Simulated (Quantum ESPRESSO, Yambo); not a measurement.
# HfS2 (1T monolayer): G0W0 with Yambo, start to end, part 3 of 3

Wanted: ground state, empty states, screening and self-energy for HfS2 (1T monolayer).

Quantum ESPRESSO 7.5 and Yambo 5.3.0; PBE and many-body steps on it, plane waves. Known limits of the many-body steps: not at the basis limit; no spin-orbit coupling.

So far. Step 4 (Bands along the symmetry lines): The gap is 1.346 eV, −0.019 eV from the run before at this level. Step 5 (Empty states on the mesh, 6×6×1 mesh, 138 bands): On this mesh the gap is 1.346 eV.

### Step 7. Screening and self-energy, 6×6×1 mesh, 138 bands, screening to 129.3 eV

Now the one-shot GW correction: screening in the RPA, then the self-energy of the levels asked for.

This step: G0W0 on PBE, plane waves, norm-conserving pseudopotentials.

The input, gw1.in:

```
HF_and_locXC
gw0
dyson
ppa
em1d
rim_cut
rim_w
RandQpts= 3000000
RandGvec= 100 RL
CUTGeo= "slab z"
RandGvecW= 9 RL
EXXRLvcs= 50 Ry
VXCRLvcs= 200 Ry
Chimod= "HARTREE"
% BndsRnXp
 1 | 138 |
%
NGsBlkXp= 9.5 Ry
% LongDrXp
 1 | 1 | 0 |
%
% GbndRnge
 1 | 138 |
%
DysSolver= "n"
ExtendOut
PPAPntXp= 27.21138 eV
% QPkrange
 1 | 1 | 11 | 14 |
 4 | 4 | 11 | 14 |
%
```

On the command line:

```
$ OMP_NUM_THREADS=2 mpirun -n 8 yambo -F gw1.in -J gw1 -C gw1 > gw1.log
```

The program printed:

```text
 Yambo, version 5.3.0

 [02] CORE Variables Setup
 =========================

  [... cell, symmetries and grids as in the set-up ...]

  [02.05] Energies & Occupations
  ==============================

  [X] === General ===
  [X] Electronic Temperature                        :  0.000000  0.000000 [eV K]
  [X] Bosonic    Temperature                        :  0.000000  0.000000 [eV K]
  [X] Finite Temperature mode                       : no
  [X] El. density                                   :  0.12974E+24 [cm-3]
  [X] Fermi Level                                   : -1.511727 [eV]

  [X] === Gaps and Widths ===
  [X] Conduction Band Min                           :  1.346225 [eV]
  [X] Valence Band Max                              :  0.000000 [eV]
  [X] Filled Bands                                  :  12
  [X] Empty Bands                                   :   13  138
  [X] Direct Gap                                    :  2.102993 [eV]
  [X] Direct Gap localized at k                     :  1
  [X] Indirect Gap                                  :  1.346225 [eV]
  [X] Indirect Gap between kpts                     :   1   4
  [X] Last valence band width                       :  1.718064 [eV]
  [X] 1st conduction band width                     :  1.458945 [eV]

 [03] Transferred momenta grid and indexing
 ==========================================

 IBZ Q-points                                      :   7
 BZ  Q-points                                      :   36

 K/Q-points units:
 rlu = crystal or reduced units; cc = cartesian coordinates; iku = interal k-units

 Q [1]          [rlu]:  0.000000  0.000000  0.000000
 Q [2]          [rlu]: -0.90963E-17  0.16667       0.0000
 Q [3]          [rlu]: -0.18193E-16  0.33333       0.0000
 Q [4]          [rlu]:  0.27289E-16 -0.50000       0.0000
 Q [5]          [rlu]:  0.166667  0.166667  0.000000
 Q [6]          [rlu]:  0.166667  0.333333  0.000000
 Q [7]          [rlu]:  0.333333  0.333333  0.000000

 [04] Coloumb potential Random Integration (RIM)
 ===============================================

 Performing RIM of v_slab

  [04.01] RIM initialization
  ==========================

  * Diagonal components only detected *

  8 x (sBL volume)        :  0.044156 [a.u.]
  sBZ random points       :  3000000
  Points outside the sBZ  :  24000829
  RL volume               :  0.198702 [a.u.]
  Integrated volume       :  0.198695 [a.u.]

  [04.02] RIM integrals
  =====================

  Gamma point sphere radius             :  0.041121 [a.u.]
  Points outside the sphere             :  2398884
  [Int_sBZ(q=0) 1/q^2]*(Vol_sBZ)^(-1/3) =:  7.558993
                                 should be <:  7.795600

  Summary of Coulomb integrals for non-metallic bands |Q|[au] RIM/Bare

  Q [1] 0.100000E-4 0.969649 * Q [2] 0.175127 1.032482
  Q [5] 0.303329 1.033839 * Q [3] 0.350254 1.028961
  Q [6] 0.463343 1.019135 * Q [4] 0.525382 1.015247
  Q [7] 0.606659 1.011640
  Non-periodic chartesian directions : none
  Optical renormalization            :  30.23562 [au]
  Polarizability dimension           : length

 [05] Coloumb potential CutOffslab
 =================================

 Cut directionsZ
 Slab Cutoff:Z
 Symmetry test passed : yes

 [06] Dipoles
 ============

  [06.01] Setup: observables and procedures
  =========================================

  [WARNING] [x,Vnl] slows the Dipoles computation. To neglect it rename the ns.kb_pp file

 [07] Dynamic Dielectric Matrix (PPA)
 ====================================

 [SLK-Inversion]  Pools        :  2
 [SLK-Inversion]  BLACS grid   :  2  2

 [WR./gw1//ndb.pp]---------------------------------------------------------------
  Brillouin Zone Q/K grids (IBZ/BZ)                :    7   36    7   36
  RL vectors                                       :   9475 [WF]
  Coulomb cutoff potential                         : slab z
  Electronic Temperature                           :  0.000000 [K]
  Bosonic    Temperature                           :  0.000000 [K]
  PPA    diel. fun.  energies                      : Perdew, Burke & Ernzerhof(X)+Perdew, Burke & Ernzerhof(C)
  wavefunctions                                    : Perdew, Burke & Ernzerhof(X)+Perdew, Burke & Ernzerhof(C)
  Global Gauge                                     : length
  X matrix size                                    :   703
  X band range                                     :    1  138
  X e/h energy range                               : -1.000000 -1.000000 [eV]
  X Time ordering                                  : R
  X Hxc Kernel                                     : HARTREE
  X Drude frequency                                :  0.000000  0.000000
  X poles                                          :  100.0000 [o/o]
  RL vectors in the sum                            :   9475
  [r,Vnl] included                                 : yes
  Field direction                                  :  0.707107E-5  0.707107E-5   0.00000
  BZ energy Double Grid                            : no
  BZ energy DbGd points                            : 0
  BZ Q point size factor                           : -1.000000
  X Optical Averaged directions                    : none

 [08] Local Exchange-Correlation + Non-Local Fock
 ================================================

 [VXC] Plane waves :   59669
 [EXS] Plane waves :   7491

 QP @ state[ 1 ] K range:  1  1
 QP @ state[ 1 ] b range:  11  14
 QP @ state[ 2 ] K range:   4   4
 QP @ state[ 2 ] b range:  11  14

 [xc] Functional : Perdew, Burke & Ernzerhof(X)+Perdew, Burke & Ernzerhof(C)
 [xc] LIBXC used to calculate xc functional
  PP Number of Atomic Species                      :  2
  NLCC RL compoments                               :   59669
  PP Number of Atomic Species                      :  2
  NLCC RL compoments                               :   59669

 [xc] E_xc :  -10.51335 [Ha]
      E_xc :  -21.02671 [Ry]

  Local XC kind (lXC) : Perdew, Burke & Ernzerhof(X)+Perdew, Burke & Ernzerhof(C)
  Non-Local XC kind (nlXC) : Hartree-Fock

  Corrections @ K [1] :  [eV]
 <11|nlXC|11> = -16.01756  0.13692E-17 <11|lXC|11> = -13.58853  0.000000
 <12|nlXC|12> = -16.01756  0.60134E-17 <12|lXC|12> = -13.58853  0.000000
 <13|nlXC|13> = -7.916893 -0.52707E-18 <13|lXC|13> = -13.30465  0.11801E-16
 <14|nlXC|14> = -7.916887  0.29675E-17 <14|lXC|14> = -13.30466  0.000000

  Corrections @ K [4] :  [eV]
 <11|nlXC|11> = -15.80818  0.30150E-17 <11|lXC|11> = -12.60521  0.000000
 <12|nlXC|12> = -16.18650  0.51708E-17 <12|lXC|12> = -13.17701 -0.18882E-15
 <13|nlXC|13> = -7.892170  0.43779E-17 <13|lXC|13> = -12.36420  0.000000
 <14|nlXC|14> = -7.924329 -0.10861E-17 <14|lXC|14> = -14.58429  0.000000

 [09] Dyson equation: Newton solver
 ==================================

  [09.01] RIM-W interpolation
  ===========================

  [WARNING] RIM-W works only for 2D semiconductors with slab cutoff
  Found compatible q grid: 2D
  q_min[ 1 ]:  0.16667      0.14154E-11   0.0000     [rlu]
   0.166667  0.083333  0.000000 [iku]
  q_min[ 2 ]:  0.37682E-16  0.16667       0.0000     [rlu]
   0.37682E-16  0.16667       0.0000     [iku]
  G-vectors :   9
  G-vectors loaded:   63
  Number of interpolated frequencies:  2

  Evaluating coefficients q = 0
  Evaluating coefficients q = 0

  [09.02] RIM-W integrals
  =======================

  8 x (sBL volume)        :  0.044156 [a.u.]
  sBZ random points       :  3000000
  Points outside the sBZ  :  24000829
  RL volume               :  0.198702 [a.u.]
  Integrated volume       :  0.198695 [a.u.]

  [09.03] RIM integrals
  =====================

  Comparison between head Wc = W - v averages: < Wc > [au] RIM-W/RIM

   < -Wc [Q = 1] > 0.315647E-1 0.365220E-4 * < -Wc [Q = 2] > 0.004664 0.004479
   < -Wc [Q = 3] > 0.840520E-3 0.823745E-3 * < -Wc [Q = 4] > 0.288658E-3 0.285692E-3
   < -Wc [Q = 5] > 0.001223 0.001193 * < -Wc [Q = 6] > 0.405175E-3 0.400479E-3
   < -Wc [Q = 7] > 0.195778E-3 0.194427E-3

  Comparison between head Wc = W - v averages: < Wc > [au] RIM-W/RIM

   < -Wc [G = 1,G`=0] > 0.315647E-1 0.365220E-4 * < -Wc [G = 2,G`=0] >-0.002124 0.000000
   < -Wc [G = 3,G`=0] >-0.002124 0.000000 * < -Wc [G = 4,G`=0] > 0.509018E-4  0.00000
   < -Wc [G = 5,G`=0] > 0.508819E-4  0.00000 * < -Wc [G = 6,G`=0] > 0.113970E-3  0.00000
   < -Wc [G = 7,G`=0] > 0.114005E-3  0.00000 * < -Wc [G = 8,G`=0] >-0.330099E-4  0.00000
   < -Wc [G = 9,G`=0] >-0.330161E-4  0.00000

 [10] G0W0 (W PPA)
 =================

 [  GW  ] Bands range     :    1  138
 [GW/PPA] G damping       :  0.100000 [eV]

 QP @ state[ 1 ] K range:  1  1
 QP @ state[ 1 ] b range:  11  14
 QP @ state[ 2 ] K range:   4   4
 QP @ state[ 2 ] b range:  11  14

  Sc/G bands                                       :    1  138
  Sc/G damping                                     :  0.100000 ev
  Sc bands terminator                              : no
  Sx RL components                                 :   7491

  QP @ state[ 1 ] K range                          :  1  1
  QP @ state[ 1 ] b range                          :  11  14
  QP @ state[ 2 ] K range                          :   4   4
  QP @ state[ 2 ] b range                          :  11  14
  GF energies kind                                 : Perdew, Burke & Ernzerhof(X)+Perdew, Burke & Ernzerhof(C)
  GF WF`s kind                                     : Perdew, Burke & Ernzerhof(X)+Perdew, Burke & Ernzerhof(C)
  Xs energies kind                                 : Perdew, Burke & Ernzerhof(X)+Perdew, Burke & Ernzerhof(C)
  Xs WF`s kind                                     : Perdew, Burke & Ernzerhof(X)+Perdew, Burke & Ernzerhof(C)

 [14] Game Over & Game summary
```

This step gave:

```
G0W0 gap on the points computed              : 2.995 eV
starting gap on the mesh                     : 1.346 eV
k of the valence top                         : 0, 0, 0
k of the conduction bottom                   : 0, -0.5, 0
least direct G0W0 gap on the computed points : 3.994 eV
Z at the valence top                         : 0.7571
Z at the conduction bottom                   : 0.7723
```

The gap on the mesh goes from 1.35 eV to 2.99 eV, a correction of +1.65 eV.

Limits: finite bands, cutoff and mesh; no spin-orbit coupling. v1 is the top filled band, c1 the lowest empty one. The levels before and after the correction (eV, zero at the valence-band top of each column):

```
           conduction bottom  valence top
Kohn-Sham               1.35         0.00
     G0W0               2.99         0.00
```

```
                   level  energy (eV)
Kohn-Sham        Γ v2-v1        0.000
Kohn-Sham        Γ c1-c2        2.103
Kohn-Sham  (0 -0.5 0) v2       -1.228
Kohn-Sham  (0 -0.5 0) v1       -1.046
Kohn-Sham  (0 -0.5 0) c1        1.346
Kohn-Sham  (0 -0.5 0) c2        4.109
     G0W0        Γ v2-v1        0.000
     G0W0        Γ c1-c2        3.994
     G0W0  (0 -0.5 0) v2       -1.394
     G0W0  (0 -0.5 0) v1       -1.153
     G0W0  (0 -0.5 0) c1        2.995
     G0W0  (0 -0.5 0) c2        6.234
```

### Step 8. Where the time went

Times are wall times on the hardware named with each run, good to a factor of about two.

```
                          step     time  memory (GiB)
                    relaxation     62 s           1.5
                  ground state    4.8 s           1.1
bands along the symmetry lines    4.4 s           1.3
      empty states on the mesh    6.8 s           1.2
```

### Step 9. Summary of results

| Quantity | Value |
| --- | --- |
| PBE gap | 1.35 eV, indirect |
| G0W0 gap on the mesh | 2.99 eV |
| GW settings | 6×6×1 mesh, 138 bands, screening to 129.3 eV, Godby-Needs plasmon pole |
| known limits | not at the basis limit; no spin-orbit coupling |

**Reading.** G0W0 moves the gap on the mesh from 1.35 eV to 2.99 eV (+1.65 eV), with Z of 0.76 and 0.77 at the edges. Only 2 of the mesh's irreducible points were corrected, so a valley elsewhere could overtake. The dearest step here is «screening and self-energy». Bands and cutoff are finite, so the gap is not at the basis limit. The miss can reach some tenths of an eV and take either sign; the mesh is an error of its own. In the G0W0 run levels were corrected at 2 k points alone, so a gap called «on the mesh» is the least over those, and an edge elsewhere would be missed. The many-body steps are scalar-relativistic: spin-orbit coupling is not in them.

[Paths, hosts, dates, memory and timing lines, banners, echoed tables and standing remarks are left out of the program output.]

[Logs are printed without paths, hosts, clocks, repeated set-up lines and the standing remarks that a program may print on its own settings, such as how far it seeks lower states.]

[Runs of the session that timed out or met a known fault of the program may be left out.]

[Hosts, paths, dates, database ids (printed as entryN), source tags and the programs' standing remarks are cut or masked in the printed files.]
